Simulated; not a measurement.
## 2H-TiBr2 under Ga2S2, AB: gap against applied field, fitted and tested on a withheld row

System: 2H-TiBr2 under Ga2S2, AB, 2 Br, 1 Ti, 2 S and 2 Ga in the cell. Cell as run: a = 3.518, b = 3.518, c = 29.185 Å, angles 90.0, 90.0, 120.0°, 7 atoms. From the study “Stack of 2H-TiBr2 under Ga2S2, shifted by a third of the diagonal in a perpendicular field”.

Method: plane-wave DFT, PBE-D3(BJ), built-in PAW; response to a field along the normal, atoms held. The program's warnings: xc potential rough in thin density. Semilocal functionals give gaps that are too small, and excitons are not included. The field series itself is without spin-orbit coupling.

The smaller of the gaps on the path and on the k-mesh, counted as 0 under 0.03 eV.

The table, with one value held back:

```tsv
applied field (V/Å)	gap (eV)
-0.2	?
-0.1	0.2942
0	0.3877
0.1	0.5040
0.2	0.6332
0.35	0.8344
```

Q: Fit the rows given and predict the gap at applied field = -0.2 V/Å.

**Law.** A field shifts band edges to first order where they sit on different layers and to second order through mixing, so the gap is fitted as a parabola in the field. In symbols, E_g = c0 + c1 F + c2 F², with gap in eV.

**Fit.** Least squares on 5 rows gives c0 = 0.392434, c1 = 1.06592 and c2 = 0.575757.

```tsv
applied field (V/Å)	computed	fit	computed − fit
-0.1	0.2942	0.29160	0.00260
0	0.3877	0.39243	-0.00473
0.1	0.5040	0.50478	-0.00078
0.2	0.6332	0.62865	0.00455
0.35	0.8344	0.83604	-0.00164
```

The linear term is 1.07 eV per V/Å and the quadratic one 0.576 eV per (V/Å)².

**Prediction.** At applied field = -0.2 V/Å the law predicts 0.20228 eV. The computed value is 0.2248 eV, 0.02252 above the prediction (11.1 % of it). The row lies beyond the fitted rows, so this is an extrapolation. The miss is 6.9 times the rms residual of the fit, 0.00326.

So the prediction fails: the law follows the fitted rows but not this one.

Measured cost of this study's runs, whether or not they are used above (PBE-D3(BJ), TiGa2S2Br2, 7 atoms, k-mesh 18×18×1, cutoff 420 eV), all on 4 threads of Arm Neoverse V2, shared host:

| run | runs | wall time |
| --- | --- | --- |
| SCF, bands and DOS | 2 | 32 to 35 s each |
| SCF and bands | 4 | 21 to 22 s each |

[Logs are printed without paths, hosts, clocks, repeated set-up lines and the standing remarks that a program may print on its own settings, such as how far it seeks lower states.]

[Hosts, paths, dates, database ids (printed as entryN), source tags and the programs' standing remarks are cut or masked in the printed files.]

[Maps of the electrostatic potential energy from the program leave out the sawtooth potential of an applied field or a dipole correction, so their vacuum need not be flat; planar profiles and work functions include it.]
